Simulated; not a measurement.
# Simulated STM of 1T-HfSSe on Mg(0001), part 3 of 3

Wanted: filled- and empty-state images of 1T-HfSSe on Mg(0001).

Plane-wave DFT, PBE-D3(BJ), built-in PAW (the session's first sound run).

So far, work function, upper face (eV): step 2 (relaxation) 4.82.

### 3. Band densities for the images (continued)

Level of this step: plane-wave DFT, PBE-D3(BJ), built-in PAW; Tersoff-Hamann images.

Band density in the ca plane at fractional y = 0.499, with atoms of Mg and Se and Hf and S within 0.2 Å of it.

Ten even steps from '0' (-0.023 Å⁻³) to '9' (0.059 Å⁻³), each cell a mean:
```
55788988766555543333334433466653322222222222
56788887667766554333333333566874332222222222
77778877667888764332333333543995332222222222
77777766667899864333333333555874332222222222
77677766667898754333343333455553322222222222
76677777777787654345554444443333222222222222
56678888777655543467665444433322222222222222
55678888876565433673255554433222222222222222
55678898876577434671056554432222222222222222
45678888876555433576565554433222222222222222
66677887777766544456655455433322222222222222
76677776667888754334554467643332222222222222
77677766667899754333456579764332222222222222
77777776667898754333469776875433222222222222
66778877667777654333469886875433222222222222
56788987767655443333457995554333222222222222
55788988766557633333345664455433222222222222
```
Columns run along c (16.0 Å, from fractional 0.37 to 0.88 of the cell), rows up along a (6.4 Å). Atoms in or near the plane, at fractional coordinates: Mg at (0.52, 0.00), Mg at (0.51, 0.50), Se at (0.60, 0.50), Hf at (0.65, 0.17), S at (0.69, 0.83).

By hand: a state at energy E under a flat barrier decays with κ = 0.512 √(barrier in eV) Å⁻¹. For the window at +0.3 V the mean barrier is 4.81 − (+0.15) = 4.66 eV, so κ = 1.11 Å⁻¹ for states at the zone centre; the fit gives 1.19 Å⁻¹. It is larger, as for states with momentum along the surface, which decay faster.

Over the biases and setpoints the corrugation runs from 0.31 to 0.52 Å.

### 4. The same run with other settings

A run with a changed input: it repeats the earlier run that gave the images with kpoints.mp_grid.grid from [12, 12, 1] to [3, 3, 1]; its output block differs too.

The input, input.yaml:

```yaml
crystal:
  lattice:
    - [6.408587988, 0.0, 0.0]
    - [-3.204293994, 5.55, 0.0]
    - [0.0, 0.0, 31.1816815752]
  atoms:
    - { symbol: Mg, position: [0.1666666667, 0.3333333333, 0.2725959464] }
    - { symbol: Mg, position: [0.1666666667, 0.8333333333, 0.2725959464] }
    - { symbol: Mg, position: [0.6666666667, 0.3333333333, 0.2725959464] }
    - { symbol: Mg, position: [0.6666666667, 0.8333333333, 0.2725959464] }
    - { symbol: Mg, position: [0.0, 0.0, 0.356187333] }
    - { symbol: Mg, position: [0.0, 0.5, 0.356187333] }
    - { symbol: Mg, position: [0.5, 0.0, 0.356187333] }
    - { symbol: Mg, position: [0.5, 0.5, 0.356187333] }
    - { symbol: Mg, position: [0.1617610014, 0.3305787534, 0.4380618711] }
    - { symbol: Mg, position: [0.1666666667, 0.8333333333, 0.4387800358] }
    - { symbol: Mg, position: [0.6694212466, 0.331182248, 0.4380618711] }
    - { symbol: Mg, position: [0.668817752, 0.8382389986, 0.4380618711] }
    - { symbol: Mg, position: [-0.002420363, -0.0014731532, 0.5202522596] }
    - { symbol: Mg, position: [0.0014731532, 0.4990527903, 0.5202522596] }
    - { symbol: Mg, position: [0.5009472097, 0.002420363, 0.5202522596] }
    - { symbol: Mg, position: [0.5, 0.5, 0.512836405] }
    - { symbol: Se, position: [0.5, 0.5, 0.5962143283] }
    - { symbol: Se, position: [0.8333333333, 0.1666666667, 0.5930278084] }
    - { symbol: Se, position: [0.1666666667, 0.8333333333, 0.5929489324] }
    - { symbol: Hf, position: [0.4997851917, 0.1667285158, 0.6489752328] }
    - { symbol: Hf, position: [0.8332714842, 0.8330566759, 0.6489752328] }
    - { symbol: Hf, position: [0.1669433241, 0.5002148083, 0.6489752328] }
    - { symbol: S, position: [0.5002837097, 0.8328572514, 0.6926501287] }
    - { symbol: S, position: [0.8325735416, 0.4997162903, 0.6926501287] }
    - { symbol: S, position: [0.1671427486, 0.1674264584, 0.6926501287] }
kpoints:
  mp_grid: { grid: [3, 3, 1] }
hamiltonian:
  xc: pbe
  dispersion: d3bj
scf:
  occupations: { method: fermi_dirac, width: 0.05 }
  convergence: { dr2_threshold: 1.0e-09 }
  n_extra_bands: 46
efield:
  axis: 3
  dipole_correction: true
  ramp_position: 0.97
  ramp_width: 0.06
output:
  band_densities: [{ e_range: [-1.0, 0] }, { e_range: [0, 1.0] }]
  write_potential: true
  write_density: true
  volumetric_format: npy
```

Started as:

```sh
dft run input.yaml --threads 8 --pin off --max-ram 12288MiB --backend cpu --events-out ev --progress --plain --runs-dir out
```

Numbers of over 12 decimals in the logs are rounded to 6 here.

Output:

```text
[...]
Crystal: 25 atoms, lattice volume = 1109.060 Å³
Basis set: ecut = 420 eV, 21717 PW (Γ)
Bands: 198, of which v1, the nominal top of the filled ones, is band 152 counted from 1 (151 counted from 0)
Symmetry: 3 space group operations
[...]
k-points: 3 of 9 (time reversal used)
[...]
SCF iter   1: F=—  HF=-97076.814493 eV  |F-HF|=—  |Δ(HF+E_count)|=         —  Δρ=5.71e-3  dr2=2.98e1  ethr=1.77e-3  p=-0.355 e·Å  D=-5.79e-2 V/Å  ΔV_dip=1.80 eV  dr2_dipole=1.70e1  V_vac-E_F(+/−)=5.29/3.49 eV  ⟨swp⟩=9.0  Hψ=3011  notcnv=0  defer=58
[...]
SCF iter  14: F=-97076.297867 eV  HF=-97076.297867 eV  |F-HF|=5.38e-10  |Δ(HF+E_count)|=  6.40e-10  Δρ=1.07e-7  dr2=6.81e-10  ethr=1.00e-12  p=-0.245 e·Å  D=-4.00e-2 V/Å  ΔV_dip=1.25 eV  dr2_dipole=1.38e-11  V_vac-E_F(+/−)=4.85/3.60 eV  ⟨swp⟩=21.3  Hψ=3101  notcnv=0
SCF 1 converged in 14 iterations: F = -97076.297867 eV  dr2 = 6.81e-10
[...]
WARN: The output density's exchange-correlation potential varies sharply where the density is thin. Do not read a vacuum level from v_tot or v_xc, or from such a field of the output density. On a cell that repeats whose density bears no net charge and no dipole along the vacuum's axis use v_es (v_loc + v_h of the components); under efield.dipole_correction with no amplitude use v_es + v_field, which holds any externa [...]
SCF converged after 14 iterations
Free energy (F): -97076.297867 eV
[...]
Internal energy: -97076.155645 eV  (E = F + TS)
E sigma→0 (E₀):  -97076.226756 eV
Entropy (-TS):   -0.142222 eV (-5.689 meV/atom)
Fermi energy:    2.053429 eV
Dipole field:    D = -0.040052 V/Å  (p = -0.245480 e·Å, saw-weighted, corrected)
Work function:   Φ+ = 4.8534 eV   Φ− = 3.6045 eV
[...]
--- Band table (eV) ---
  k-point 0: bands = [... 148 lower, 0.8424, 0.8424, 0.8466, 1.0325, 2.0473, 2.1691, 2.1691, 2.3292, ... 42 higher]
  k-point 1: bands = [... 148 lower, 1.3242, 1.5920, 2.0064, 2.0479, 2.2128, 2.2590, 2.6645, 2.8459, ... 42 higher]
  k-point 2: bands = [... 148 lower, 1.6078, 1.6258, 1.6489, 1.9419, 1.9422, 1.9425, 2.2857, 2.2905, ... 42 higher]
--- Band densities, each state counted as filled ---
  window                                       electrons  max residual (eV)  cut levels
  e_range: [-1, 0]                             10.888889             3.5e-6           0
  e_range: [0, 1]                              13.333333             3.0e-4           0
```

Elapsed: 15 s, on 8 threads of Intel Xeon Platinum 8175M at 2.50GHz (Skylake/Cascade Lake), shared host; peak memory 3.1 GiB; 1.8 min of CPU time.

```csv
quantity,this run,earlier run,difference
"work function, upper face (eV)",4.853,4.807,0.046
"work function, lower face (eV)",3.604,3.545,0.059
dipole along the normal (e·Å),-0.2455,-0.2481,0.0027
decay constant at -1 V (Å⁻¹),1.276,1.364,-0.089
"corrugation at -1 V, setpoint from 3.5 Å (Å)",0.3782,0.5210,-0.14
decay constant at +1 V (Å⁻¹),1.098,1.154,-0.056
"corrugation at +1 V, setpoint from 3.5 Å (Å)",0.3074,0.3384,-0.031
```

What moves beyond 0.01 in its unit (for the dipole 0.5 % and 5e-5 e·Å, for corrugations under 0.1 Å a tenth of their size): corrugation at -1 V, setpoint from 3.5 Å (-0.143 Å), decay constant at -1 V (-0.0886 Å⁻¹), work function, lower face (+0.0594 eV), decay constant at +1 V (-0.0562 Å⁻¹) and work function, upper face (+0.0459 eV), among others.

The change shows in the results, which are not taken further.

### 5. Varying the input

An input spoilt on purpose, to show how the run answers: it repeats the earlier run that gave the images with output.volumetric_format from volumetric_format to volumetric-format, and scf.max_iter set to 75; its output block differs too.

input.yaml, as its differences from that of step 4:

```diff
@@ -32,3 +32,3 @@
 kpoints:
-  mp_grid: { grid: [3, 3, 1] }
+  mp_grid: { grid: [12, 12, 1] }
 hamiltonian:
@@ -40,2 +40,3 @@
   n_extra_bands: 46
+  max_iter: 75
 efield:
@@ -49,2 +50,2 @@
   write_density: true
-  volumetric_format: npy
+  volumetric-format: npy
```

Output:

```text
Error: YAML parse error: error: line 51 column 3: unknown field `volumetric-format`, expected one of write_density, write_potential, write_potential_components, volumetric_format, write_bands, fatbands, populations, hubbard, elf, band_densities, bader, dos, optics, efg, charged_corrections, wannier, polarization, topological_invariants, transmission, current_voltage, crpa, pair_interaction, rpa_energy, embedding, cor [...]
  --> <input>:51:3
   |
49 |   write_potential: true
50 |   write_density: true
51 |   volumetric-format: npy
   |   ^ unknown field `volumetric-format`, expected one of write_density, write_potential, write_potential_components, volumetric_format, write_bands, fatbands, populations, hubbard, elf, band_densities, bader, dos, optics, efg, charged_corrections, wannier, polarization, topological_invariants, transmission, current_voltage, crpa, pair_interaction, rpa_energy, embedding, core_levels, xc_energy_on_converged_density, boltztrap, local_orbitals, orbitals, eigenstates, states_by_energy, atomic_orbital_hamiltonian, active_space, given_orbital_levels, support_matrices, forces, stress, cutoff_correction, eigenvalues, band_residual_tolerance, publish_guard_bands
```

The job ended after 0.03 s (8 threads; peak memory 0.034 GiB).

The input was rejected at the start.

The program's message: “Error: YAML parse error: error: line 51 column 3: unknown field `volumetric-format`, expected one of write_density, write_potential, write_potential_components, volumetric_format, write_bands, fatband …”

A key was misspelt on purpose.

### 6. Outcome

```yaml
work_function: 4.81 eV
filled_states_sample_bias_minus_0p3_v_setpoint_the_mean_density_at_3p5_a: corrugation 0.50 Å, highest over S
filled_states_sample_bias_minus_1_v_setpoint_the_mean_density_at_3p5_a: corrugation 0.52 Å, highest over S
filled_states_sample_bias_minus_2_v_setpoint_the_mean_density_at_3p5_a: corrugation 0.46 Å, highest over S
empty_states_sample_bias_plus_0p3_v_setpoint_the_mean_density_at_3p5_a: corrugation 0.33 Å, highest over S
empty_states_sample_bias_plus_1_v_setpoint_the_mean_density_at_3p5_a: corrugation 0.34 Å, highest over S
empty_states_sample_bias_plus_2_v_setpoint_the_mean_density_at_3p5_a: corrugation 0.31 Å, highest over S
```

**Reading.** The bright spots lie over S in the filled states and over S in the empty states, with corrugations from 0.31 to 0.52 Å. Between 3 and 5 Å the density falls as exp(−2κz) with κ from 1.03 to 1.36 Å⁻¹, so the current drops by a factor of 7.9 to 15 per ångström. The Tersoff-Hamann model takes an s-wave tip and leaves out forces between tip and sample. The metal is strained in the plane to fit the layer, and one registry was run. Spin-orbit coupling is left out, which matters for the bands of elements this heavy.

[Logs are printed without paths, hosts, clocks, repeated set-up lines and the standing remarks that a program may print on its own settings, such as how far it seeks lower states.]

[Hosts, paths, dates, database ids (printed as entryN), source tags and the programs' standing remarks are cut or masked in the printed files.]
